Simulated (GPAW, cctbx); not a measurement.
## (CdS)1(CdSe)1: deformation density and structure factors from DFT

Question: by how much does bonding change the X-ray structure factors of (CdS)1(CdSe)1, how firmly does DFT give the change, and what does a routine refinement make of it?

The cell is a (CdS)1(CdSe)1 superlattice along [001] of the zinc-blende type, started at the mean lattice constant and relaxed freely, with no substrate. All numbers below are calculated.

## 1. Relax the structure

The density hangs on the geometry, so cell and atoms are relaxed first, with the symmetry held. The cutoff is set higher than for the density because stress converges slowly with plane waves.

Settings: GPAW 26.7.0, PBE, 570 eV, 5×5×4 k-points (along the axes of the calculation cell), Fermi–Dirac width 0.05 eV, BFGS to 0.03 eV/Å.

```text
cell
1.0
     4.295673696    0.000000000    0.000000000
     0.000000000    4.295673696    0.000000000
     0.000000000    0.000000000    6.075000000
Cd S Se
2 1 1
Direct
0.500000000 0.000000000 0.750000000
0.000000000 0.500000000 0.250000000
0.000000000 0.000000000 0.000000000
0.500000000 0.500000000 0.500000000
```

```console
$ OMP_NUM_THREADS=1 mpirun -n 4 gpaw python run.py > gpaw.log
```

```text
BFGS:    0      -11.966229        0.552160
BFGS:    1      -11.974660        0.491610
BFGS:    2      -12.007799        0.040300
BFGS:    3      -12.007840        0.036860
BFGS:    4      -12.007932        0.006940
cell  4.2793 4.2793 6.0473  90.00 90.00 90.00
volume 110.739 A^3, largest force 0.007 eV/A, largest stress 0.03 GPa
```

After 4 steps the volume has changed by -1.2 % and the energy by -0.042 eV; the largest stress left is 0.03 GPa. It took 61 s on 4 cores of Arm Neoverse N1 (shared host), peak memory 0.89 GiB.

Relaxed structure: P-4m2 (no. 115), a = 4.2793 Å, b = 4.2793 Å, c = 6.0473 Å, α = 90.00°, β = 90.00°, γ = 90.00°.

| atom | mult. | x | y | z |
| --- | --- | --- | --- | --- |
| Cd1 | 2 | 1/2 | 0 | 0.7618 |
| Se1 | 1 | 1/2 | 1/2 | 1/2 |
| S1 | 1 | 0 | 0 | 0 |

## 2. The all-electron density

X-rays see the whole electron density, so the PAW density is rebuilt with its core regions. Subtracting spherical free atoms from the same code cancels the cores and leaves the deformation density Δρ, the part due to bonding.

Settings: PBE, 450 eV, 6×6×4 k-points (along the axes of the calculation cell), Fermi–Dirac width 0.05 eV; primitive cell of 4 atoms.

```console
$ OMP_NUM_THREADS=1 mpirun -n 4 gpaw python run.py > gpaw.log
```

```text
|iter:   1|       0s |  -12.828859 | -0.62 |       |
|iter:   2|       1s |  -12.629777 | -2.25 | -1.14 |
|iter:   3|       3s |  -11.942492 | -1.29 | -1.18 |
...
|iter:   7|       8s |  -11.938378c| -5.91 | -3.39 |
|iter:   8|      10s |  -11.938382c| -6.86 | -3.67 |
|iter:   9|      10s |  -11.938382c| -7.63c| -4.75c|
```

```text
grid (42, 42, 60)  electrons 146.000  moved by bonding 0.913 e
deformation density beyond 0.5 A of the nuclei: max 0.117, min -0.075 e/A^3
atom        x       y       z   Voronoi charge  moment
Cd1    0.5000  0.0000  0.7618      0.340       0.00
Cd2    0.0000  0.5000  0.2382      0.340       0.00
Se3    0.5000  0.5000  0.5000     -0.318       0.00
S 4    0.0000  0.0000  0.0000     -0.361       0.00
mean inner potential of superposed free atoms 13.092 V
total magnetic moment 0.000 muB
```

Deformation density in a plane through the shortest contact of the Cd atom at the origin, in 0.01 e/Å³ (clipped at ±99); x from -1.6 to 4.2 Å, y from 2.4 down to -2.4 Å:

```text
  7   .   .  -5   0   0   0   0   0   0   0   0   0   0  -1  -1
  5  -1   .   2   2   1   0   0   0   0   0   0   0   0  -1  -1
  4   5   9   9   5   1  -1  -1   0   0   0   0   0   0   0  -1
  2   4   7   5   1  -2  -2  -1   0   0   0   1   2   1   0   0
  0   0   0  -6  -7  -7  -4  -1   2   2  -1   1   3   3   1   0
 -1  -2  -6   2   .   2  -7   0   6   5  -4   .   0   1   1   0
 -2  -3  -4   .   .   .  -5   0   9   9   .   .   .  -1   0   0
 -1  -2  -5   0   .   1  -6   0   7   6  -1   .   2   3   1   0
 -1  -1  -3  -6  -5  -5  -4   0   3   4   4   8  10   6   2   0
  0  -1  -1  -2  -3  -3  -2  -1   1   2   4   6   6   2  -1  -2
  0   0   0  -1  -1  -1  -1  -1   0   0   0   0  -5  -7  -6  -5
  0   0   0   0  -1  -1  -1  -1  -1  -1  -2  -5  -1   .   2  -5
  0   0   0   0   0  -1  -1  -1  -1  -1  -3  -5  -1   .   .   1
```

Atoms in or within 0.15 Å of the plane: Cd (3.5, -2.4), Cd (0.0, 0.0), S (2.6, 0.0), S (-1.0, 2.4) Å. Dots mark points within about 0.45 Å of a nucleus; large values next to them are atomic features.

S gains most (-0.36 e) and Cd loses most (+0.34 e), as electronegativity suggests. Such charges fall far short of formal ones, since overlapping free atoms already put density on their neighbours. Along the shortest contact from the Cd atom at the map's origin, Cd–S at 2.58 Å, Δρ is +0.06 e/Å³ at the midpoint; the highest value on the line, +0.14, lies at the edge of the range, 0.5 Å from Cd, and is an atomic rather than a bond feature: a modest build-up. At the midpoints of other shortest contacts it is +0.06 (Cd–Se, 2.66 Å) e/Å³. Point values carry grid noise of about 0.01 e/Å³. The run needed 9 iterations, 18 s.

## 3. From the density to structure factors

The Fourier components of Δρ, added to those of the free atoms, give the static X-ray structure factors; the Mott–Bethe relation turns them into the Fourier components V of the potential that fast electrons feel.

```text
static structure factors of the conventional cell: F in electrons, V (Mott-Bethe) in volts
   h  k  l      d  |F| table  |F| free   |F| DFT   change   |V| free  |V| DFT  change %
   0  0  1  6.0473    10.707    10.693    10.721    0.029     0.279    0.235    -15.5
   1  0  0  4.2793    17.060    17.054    17.010   -0.044     0.717    0.750      4.6
   1  0  1  3.4932    94.429    94.457    94.486    0.029     6.896    6.856     -0.6
   1  1  0  3.0259    41.445    41.384    41.005   -0.379     1.749    1.893      8.2
   0  0  2  3.0236    40.537    40.475    40.104   -0.371     1.691    1.831      8.3
   1  1  1  2.7061    21.986    21.984    21.927   -0.056     0.952    0.969      1.8
   1  0  2  2.4694    19.535    19.526    19.474   -0.051     0.886    0.899      1.4
   2  0  0  2.1397   109.778   109.687   109.629   -0.058     6.881    6.892      0.2
   1  1  2  2.1388   108.949   108.859   108.802   -0.057     6.832    6.843      0.2
   2  0  1  2.0171     9.749     9.734     9.718   -0.016     0.192    0.195      1.4
   0  0  3  2.0158    31.068    31.018    31.014   -0.004     1.378    1.379      0.0
   2  1  0  1.9138    14.898    14.867    14.851   -0.016     0.475    0.477      0.5
   2  1  1  1.8246    76.863    76.761    76.687   -0.075     4.319    4.331      0.3
   1  0  3  1.8236    75.479    75.380    75.303   -0.078     4.248    4.261      0.3
```

The largest X-ray change is -0.38 e on 110, 0.9 % of |F|. For electrons V goes as (Z − F)/g², so a change of F counts against Z − F, which is small at low angle and wherever the atoms' terms cancel: |V| of 001 moves by -15.5 % (0.28 to 0.23 V) against +0.3 % in |F|. The tabulated Hartree–Fock atoms differ from the free DFT atoms by up to 0.10 e, so the choice of reference atom matters too.

## 4. How cheap can the run be?

Cheaper settings are set against the first, tightest run to find what the result needs. Some rows differ from it in more than one setting, so each label gives them all, and single effects show between rows that share the rest.

| run | ΔF 110 (e) | ΔF 002 (e) | ΔF 200 (e) | q(S) (e) | moved (e) | time |
| --- | --- | --- | --- | --- | --- | --- |
| 450 eV 6×6×4 | -0.379 | -0.371 | -0.058 | -0.361 | 0.913 | 18 s |
| 250 eV 5×5×3 | -0.388 | -0.380 | -0.068 | -0.360 | 0.963 | 8.2 s |
| 350 eV 5×5×3 | -0.383 | -0.376 | -0.064 | -0.363 | 0.924 | 9 s |

Within 0.01 e of the base on all three: 350 eV 5×5×3. The largest error, 0.010 e, comes with 250 eV 5×5×3. Times are from shared hosts.

## 5. Refining ordinary atoms against data with bonding

Routine crystallography fits spherical atoms. To see the bias, intensities are simulated from tabulated atoms plus the DFT change ΔF, so that bonding alone can misfit (3704 reflections of the full sphere, merged to the counts below, to 0.5 Å, 1 % proportional noise plus counting noise, assumed isotropic U as listed, Δρ smeared by the mean U) and refined with cctbx over different ranges.

```
                    range  data      R1  GooF  U Cd1 (true 0.0055)  U Se1 (true 0.0063)  U S1 (true 0.0081)  largest shift (Å)  Δρ max, min (e/Å³)
                 all data   550  0.0041  1.00               0.0055               0.0063              0.0080             0.0000         0.18, -0.27
 low resolution, d > 0.84   129  0.0038  1.17               0.0054               0.0062              0.0080             0.0001         0.10, -0.14
     high order, d < 0.75   375  0.0044  0.95               0.0055               0.0063              0.0080             0.0001         0.12, -0.17
occupancies free, d > 0.7   212  0.0037  1.06               0.0055               0.0062              0.0078             0.0001         0.11, -0.18
```

With all data GooF is 1.00, so at this noise the bonding hardly shows; the top residual peak, near noise level, lies 1.28 Å from Cd and 1.41 Å from Se, between them. No U is off by more than 3 s.u. at low resolution. With Cd1 held at 1 and the scale free, the other occupancies refine to Se1 0.998(0.001) and S1 0.994(0.003), within three s.u. of full.

## 6. Answer

Bonding moves 0.91 e in the primitive cell of (CdS)1(CdSe)1 and changes the structure factors of the conventional cell in the table above by at most 0.38 e (110, 0.9 %), and among reflections above 2 % of the strongest by up to 0.9 % (002). The shortest bond, Cd–S, has Δρ = +0.06 e/Å³ at its midpoint. Within 0.01 e of the base on all three: 350 eV 5×5×3. The largest error, 0.010 e, comes with 250 eV 5×5×3. With all data GooF is 1.00, so at this noise the bonding hardly shows. Limits: static density, frozen cores, no spin–orbit coupling.

[Outputs are excerpts: Python notices, other lines and further rows are left out; steps that failed or that the build refused (PBEsol, TPSS) are not shown.]

[Logs are printed without paths, hosts, clocks, repeated set-up lines and the standing remarks that a program may print on its own settings, such as how far it seeks lower states.]
